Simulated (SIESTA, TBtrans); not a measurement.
# Green-function transport: benzoquinonedithiolate between adatoms on two Pt(111) faces, 3 x 3 cell, part 3 of 3

Aim: how much does the transmission of benzoquinonedithiolate between adatoms on two Pt(111) faces, 3 x 3 cell hang on the level of theory, and what does each level cost? The current runs along the third cell vector; the first and last atoms are layers of the leads.

SIESTA 5.4.2 and TBtrans 5.4.2; PBE, numerical atomic orbitals (DZP), PseudoDojo norm-conserving files converted to PSML; other levels are named step by step (the session's first sound run).

So far, transmission at the Fermi level: step 4 (T(E) at 0 V, case PBE, DZP) 0.128. Also open channels of the lead: step 4 16.2.

### 5. Self-consistent junction, 0 V, case basis SZP

This step: PBE, numerical atomic orbitals (SZP), PseudoDojo norm-conserving files converted to PSML; periodic run of the junction (SIESTA 5.4.2).

Changed here: basis SZP. A smaller basis is cheaper as a rule and a larger one more complete; the conductance shows what that is worth. The electrode was run again at this level first.

DEV.fdf

```
SystemLabel DEV
NumberOfAtoms 86
NumberOfSpecies 5
%block ChemicalSpeciesLabel
  1 78 Pt
  2 16 S
  3 1 H
  4 6 C
  5 8 O
%endblock ChemicalSpeciesLabel
LatticeConstant 1.0 Ang
%block LatticeVectors
  8.421642 0.000000 0.000000
  4.210821 7.293356 0.000000
  0.000000 0.000000 30.261497
%endblock LatticeVectors
AtomicCoordinatesFormat Ang
%block AtomicCoordinatesAndAtomicSpecies
  0.000000 0.000000 1.146040 1
  1.403607 2.431119 1.146040 1
  2.807214 4.862237 1.146040 1
  2.807214 0.000000 1.146040 1
  4.210821 2.431119 1.146040 1
  5.614428 4.862237 1.146040 1
  5.614428 0.000000 1.146040 1
  7.018035 2.431119 1.146040 1
  8.421642 4.862237 1.146040 1
  1.403607 0.810373 3.438121 1
  2.807214 3.241491 3.438121 1
  4.210821 5.672610 3.438121 1
  4.210821 0.810373 3.438121 1
  5.614428 3.241491 3.438121 1
  7.018035 5.672610 3.438121 1
  7.018035 0.810373 3.438121 1
  8.421642 3.241491 3.438121 1
  9.825249 5.672610 3.438121 1
  2.807214 1.620746 5.730201 1
  4.210821 4.051864 5.730201 1
  5.614428 6.482983 5.730201 1
  5.614428 1.620746 5.730201 1
  7.018035 4.051864 5.730201 1
  8.421642 6.482983 5.730201 1
  8.421642 1.620746 5.730201 1
  9.825249 4.051864 5.730201 1
  11.228856 6.482983 5.730201 1
  4.210821 2.431119 7.793074 1
  3.253422 1.878339 9.866783 2
  5.596554 3.231186 10.908431 3
  3.817071 2.203771 11.472617 4
  4.957046 2.861956 11.702358 4
  1.924325 1.110964 12.470519 5
  2.978819 1.719793 12.608424 4
  5.442831 3.142433 13.068911 4
  6.497325 3.751262 13.206817 5
  3.464604 2.000271 13.974977 4
  4.604578 2.658457 14.204718 4
  2.825096 1.631042 14.768904 3
  5.168224 2.983892 15.810553 2
  4.210821 2.431119 17.884262 1
  1.403607 0.810373 19.947134 1
  2.807214 3.241491 19.947134 1
  4.210821 5.672610 19.947134 1
  4.210821 0.810373 19.947134 1
  5.614428 3.241491 19.947134 1
  7.018035 5.672610 19.947134 1
  7.018035 0.810373 19.947134 1
  8.421642 3.241491 19.947134 1
  9.825249 5.672610 19.947134 1
  2.807214 1.620746 22.239215 1
  4.210821 4.051864 22.239215 1
  5.614428 6.482983 22.239215 1
  5.614428 1.620746 22.239215 1
  7.018035 4.051864 22.239215 1
  8.421642 6.482983 22.239215 1
  8.421642 1.620746 22.239215 1
  9.825249 4.051864 22.239215 1
  11.228856 6.482983 22.239215 1
  0.000000 0.000000 24.531295 1
  1.403607 2.431119 24.531295 1
  2.807214 4.862237 24.531295 1
  2.807214 0.000000 24.531295 1
  4.210821 2.431119 24.531295 1
  5.614428 4.862237 24.531295 1
  5.614428 0.000000 24.531295 1
  7.018035 2.431119 24.531295 1
  8.421642 4.862237 24.531295 1
  1.403607 0.810373 26.823376 1
  2.807214 3.241491 26.823376 1
  4.210821 5.672610 26.823376 1
  4.210821 0.810373 26.823376 1
  5.614428 3.241491 26.823376 1
  7.018035 5.672610 26.823376 1
  7.018035 0.810373 26.823376 1
  8.421642 3.241491 26.823376 1
  9.825249 5.672610 26.823376 1
  2.807214 1.620746 29.115456 1
  4.210821 4.051864 29.115456 1
  5.614428 6.482983 29.115456 1
  5.614428 1.620746 29.115456 1
  7.018035 4.051864 29.115456 1
  8.421642 6.482983 29.115456 1
  8.421642 1.620746 29.115456 1
  9.825249 4.051864 29.115456 1
  11.228856 6.482983 29.115456 1
%endblock AtomicCoordinatesAndAtomicSpecies
XC.Functional GGA
XC.Authors PBE
PAO.BasisSize SZP
PAO.EnergyShift 0.01 Ry
PAO.SplitNorm 0.15
Mesh.Cutoff 300 Ry
ElectronicTemperature 300 K
Spin non-polarized
MaxSCFIterations 200
SCF.MustConverge true
SCF.DM.Tolerance 0.0001
SCF.H.Tolerance 0.001 eV
SCF.Mixer.Method Pulay
SCF.Mixer.Weight 0.05
SCF.Mixer.History 10
WriteMullikenPop 1
%block kgrid.MonkhorstPack
  4 0 0 0.0
  0 4 0 0.0
  0 0 2 0.0
%endblock kgrid.MonkhorstPack
%block TS.Elecs
  Left
  Right
%endblock TS.Elecs
%block TS.Elec.Left
  HS ELEC.TSHS
  chemical-potential Left
  semi-inf-direction -A3
  electrode-position 1
  bulk false
  Eta 0.0001 eV
  Out-of-core true
  tbt.Out-of-core false
%endblock TS.Elec.Left
%block TS.Elec.Right
  HS ELEC.TSHS
  chemical-potential Right
  semi-inf-direction +A3
  electrode-position end -1
  bulk false
  Eta 0.0001 eV
  Out-of-core true
  tbt.Out-of-core false
%endblock TS.Elec.Right
%block TS.ChemPots
  Left
  Right
%endblock TS.ChemPots
%block TS.ChemPot.Left
  mu V/2
  contour.eq
    begin
      C-Left
      T-Left
    end
%endblock TS.ChemPot.Left
%block TS.Contour.C-Left
  part circle
  from -120.0 eV + V/2 to -10 kT + V/2
  points 40
  method g-legendre
%endblock TS.Contour.C-Left
%block TS.Contour.T-Left
  part tail
  from prev to inf
  points 10
  method g-fermi
%endblock TS.Contour.T-Left
%block TS.ChemPot.Right
  mu -V/2
  contour.eq
    begin
      C-Right
      T-Right
    end
%endblock TS.ChemPot.Right
%block TS.Contour.C-Right
  part circle
  from -120.0 eV - V/2 to -10 kT - V/2
  points 40
  method g-legendre
%endblock TS.Contour.C-Right
%block TS.Contour.T-Right
  part tail
  from prev to inf
  points 10
  method g-fermi
%endblock TS.Contour.T-Right
TS.Elecs.Neglect.Principal true
TS.Contours.Eq.Pole 2.5 eV
%block TS.Contours.nEq
  neq
%endblock TS.Contours.nEq
%block TS.Contour.nEq.neq
  part line
  from -|V|/2 - 5 kT to |V|/2 + 5 kT
  delta 0.02 eV
  method mid-rule
%endblock TS.Contour.nEq.neq
SaveElectrostaticPotential true
DM.UseSaveDM true
SolutionMethod diagon
TS.HS.Save true
```

Command:

```console
OMP_NUM_THREADS=1 mpirun -n 4 siesta DEV.fdf > szp.scf0.out
```

Output:

```text
[...]
initatomlists: Number of atoms, orbitals, and projectors:     86  1060  2488
siesta: k-grid: Number of k-points = 23
Attempting to read DM from file... Failed...
InitMesh: MESH = 80 x 80 x 320 = 2048000
[...]
iscf     Eharris(eV)        E_KS(eV)     FreeEng(eV)     dDmax    Ef(eV) dHmax(eV)
[...]
scf:   29  -265352.584931  -265352.584945  -265352.934741  0.000026 -3.562344  0.006805
   scf:   30  -265352.584920  -265352.584933  -265352.934745  0.000055 -3.562390  0.004886
   scf:   31  -265352.584942  -265352.584938  -265352.934748  0.000031 -3.562455  0.002596
   scf:   32  -265352.584927  -265352.584932  -265352.934749  0.000050 -3.562555  0.000753
[...]
SCF Convergence by DM+H criterion
max |DM_out - DM_in|         :     0.0000501795
max |H_out - H_in|      (eV) :     0.0007525653
SCF cycle converged after 32 iterations
siesta:         Total = -265352.584932
siesta:         Fermi =      -3.562555
dhscf: Vacuum level (max, mean) =    2.830400    2.373722 eV
Job completed
```

Wall time 20 min (4 MPI ranks of Arm Neoverse V1, shared host); peak memory 1.6 GiB.

This step gave:

| Item | Value |
| --- | --- |
| free energy | -265352.9347 eV |
| Fermi energy | -3.563 eV |
| orbitals | 1060 |

The largest force on an atom between the electrode layers is 3.8 eV/Å, so this geometry lies far from its minimum at this level.

### 6. Transmission at zero bias, case basis SZP

This step: PBE, numerical atomic orbitals (SZP), PseudoDojo norm-conserving files converted to PSML; Hamiltonian of the periodic cell between leads' self-energies (TBtrans 5.4.2).

TBT.fdf

```
TS.Voltage 0 eV
TBT.HS DEV.TSHS
%block TBT.k
  4 0 0 0.0
  0 4 0 0.0
  0 0 1 0.0
%endblock TBT.k
%block TBT.Contour.line
  from -1.02 eV to 1.02 eV
  delta 0.04 eV
  method mid-rule
%endblock TBT.Contour.line
TBT.T.Bulk true
TBT.DOS.Gf true
TBT.T.Eig 3
TBT.Elecs.Eta 0.0001 eV
%include DEV.fdf
```

Command:

```console
OMP_NUM_THREADS=1 mpirun -n 4 tbtrans TBT.fdf > szp.tbt0.out
```

Output:

```text
[set-up: chosen lines alone; mixer, timer, moment and ruler lines and repeats of a warning are left out throughout]
                           *  WELCOME TO TBtrans  *
reinit: Reading from file TBT.fdf
reinit: System Label: DEV
tbt: Number of transport k-points = 10
tbt: Electronic temperature (reference)             =  300.0000 K
tbt: No applied bias
tbt:           >> Electrodes <<
tbt: >> Left
tbt:   Chemical shift                               =    0.000000 eV
tbt:   Electronic temperature                       =  300.000000 K
[...]
tbt:   Electronic temperature                       =  300.000000 K
tbt:   Electrode self-energy imaginary Eta          =  0.1000E-03 eV
ts:              >> TBtrans contour <<
 Left principal cell is perfect!
 Right principal cell is perfect!
Region (32): [A]-device
  [ 28 -- 59 ]
  [ 1 -- 27 ]
  [ 28 -- 34 ]
  [ 60 -- 86 ]
  [ 41 -- 59 ]
Region (3): [TRI] device region
tbt: [memory] sum of electrode and sparse: 33.076 MB
tbt: Estimated file size of DEV.TBT.nc: 2.086 MB
[...]
Currents (ensure entire Fermi function window):
Left -> Right, V [V] / I [A]:  0.00000     V /  0.00000     A
Left -> Right, V [V] / P [W]:  0.00000     V /  0.00000     W
```

Elapsed: 9.5 min, on 4 MPI ranks; peak memory 0.43 GiB.

This step gave:

```yaml
transmission_at_the_fermi_level: 0.07540
conductance: 0.07777 G₀
```

One spin. The transmission by energy, zero at the Fermi level:

| energy (eV) | transmission |
| --- | --- |
| -1.000 | 1.01 |
| -0.960 | 1.09 |
| -0.920 | 1.60 |
| -0.880 | 1.31 |
| -0.840 | 1.38 |
| -0.800 | 1.62 |
| -0.720 | 1.54 |
| -0.680 | 1.55 |
| -0.640 | 1.39 |
| -0.560 | 1.12 |
| -0.520 | 0.806 |
| -0.440 | 0.482 |
| -0.400 | 0.384 |
| -0.360 | 0.313 |
| -0.280 | 0.172 |
| -0.240 | 0.131 |
| -0.200 | 0.119 |
| -0.120 | 0.0779 |
| -0.080 | 0.0843 |
| -0.040 | 0.0781 |
| 0.000 | 0.0754 |
| 0.040 | 0.0786 |
| 0.080 | 0.0830 |
| 0.120 | 0.0656 |
| 0.200 | 0.0339 |
| 0.240 | 0.0257 |
| 0.280 | 0.0107 |
| 0.360 | 0.00485 |
| 0.400 | 0.00558 |
| 0.440 | 0.00433 |
| 0.520 | 0.00572 |
| 0.560 | 0.00680 |
| 0.640 | 0.0143 |
| 0.680 | 0.0158 |
| 0.720 | 0.00937 |
| 0.800 | 0.00940 |
| 0.840 | 0.0113 |
| 0.880 | 0.0139 |
| 0.960 | 0.0228 |
| 1.000 | 0.0307 |

The conductance is 0.0778 G0, 0.61 times that of the case PBE, DZP. The largest eigenchannels at the Fermi level pass 0.060, 0.013 and 0.0025 (means over the transverse mesh).

### 7. Levels compared

This step: transmission of one junction over levels of basis, functional and code, with cost (SIESTA post-processed).

The levels are set side by side. They share one geometry, unless a row names other leads, so they differ by the settings that each row names.

Times from shared hosts. Ladder, by row:

| level | program | T at E_F, sum over listed spins | conductance (G0) | r.m.s. of T(E) from the first row | core-minutes, all zero-bias steps |
| --- | --- | --- | --- | --- | --- |
| PBE, DZP | TBtrans | 0.1276 | 0.1285 | 0 | 375 |
| basis SZP | TBtrans | 0.0754 | 0.07777 | 0.2239 | 123.9 |

1e-10 stands for smaller values and for energies where a level's lead has no channel. The transmission by energy, zero at the Fermi level:

| energy (eV) | PBE, DZP | basis SZP |
| --- | --- | --- |
| -1.000 | 1.01 | 1.01 |
| -0.920 | 1.02 | 1.60 |
| -0.800 | 1.87 | 1.62 |
| -0.720 | 1.48 | 1.54 |
| -0.600 | 1.07 | 1.28 |
| -0.520 | 1.14 | 0.806 |
| -0.480 | 1.25 | 0.671 |
| -0.440 | 1.20 | 0.482 |
| -0.320 | 0.553 | 0.231 |
| -0.240 | 0.228 | 0.131 |
| -0.160 | 0.144 | 0.0923 |
| -0.040 | 0.120 | 0.0781 |
| 0.000 | 0.128 | 0.0754 |
| 0.040 | 0.132 | 0.0786 |
| 0.160 | 0.142 | 0.0518 |
| 0.240 | 0.124 | 0.0257 |
| 0.320 | 0.0404 | 0.00531 |
| 0.440 | 0.00341 | 0.00433 |
| 0.520 | 0.00555 | 0.00572 |
| 0.600 | 0.0134 | 0.00851 |
| 0.720 | 0.00312 | 0.00937 |
| 0.800 | 0.00408 | 0.00940 |
| 0.920 | 0.00721 | 0.0175 |
| 1.000 | 0.0113 | 0.0307 |

### 8. Summary of results

* conductance, PBE, DZP: 0.128 G₀
* conductance, basis SZP: 0.0778 G₀

The conductance is 0.128 G0 by PBE, DZP and spans 0.0778 (basis SZP) to 0.128 G0 (PBE, DZP) over the 2 levels of the ladder counted here; side tests aren't counted. So the choice matters moderately. Among rungs that give a conductance the cost spans 124 to 375 core-minutes on shared hosts, where costs within about 30 % count as alike and the number of cycles enters too; no other level comes within 10 % of the conductance by PBE, DZP. The geometry stands as built, unrelaxed; at zero bias the first case bears forces up to 2.1 eV/Å on atoms away from the electrode layers. Semilocal functionals misplace molecular levels, as a rule towards the Fermi level. The lower face lies in the electrode layer itself, so the junction's own Hamiltonian is kept there and the leads enter by their self-energies alone. In the case PBE, DZP T(E) doesn't run one way near the Fermi level; it lies from 0.12 to 0.15 within 0.08 eV. The transverse mesh and the energy step were not refined, so the conductance is not shown to be converged. Spin-orbit coupling is left out. Of the session's 7 records, 1 is not shown: repeated electrode runs and relaxations, cycles of the same form as earlier ones, some side tests of settings, or summaries that rest on unsound runs.

[Logs are printed without paths, hosts, clocks, repeated set-up lines and the standing remarks that a program may print on its own settings, such as how far it seeks lower states.]

[Hosts, paths, dates, database ids (printed as entryN), source tags and the programs' standing remarks are cut or masked in the printed files.]

[The hand estimate by Mott's formula is printed only where it lies within 25 % of the full integral.]
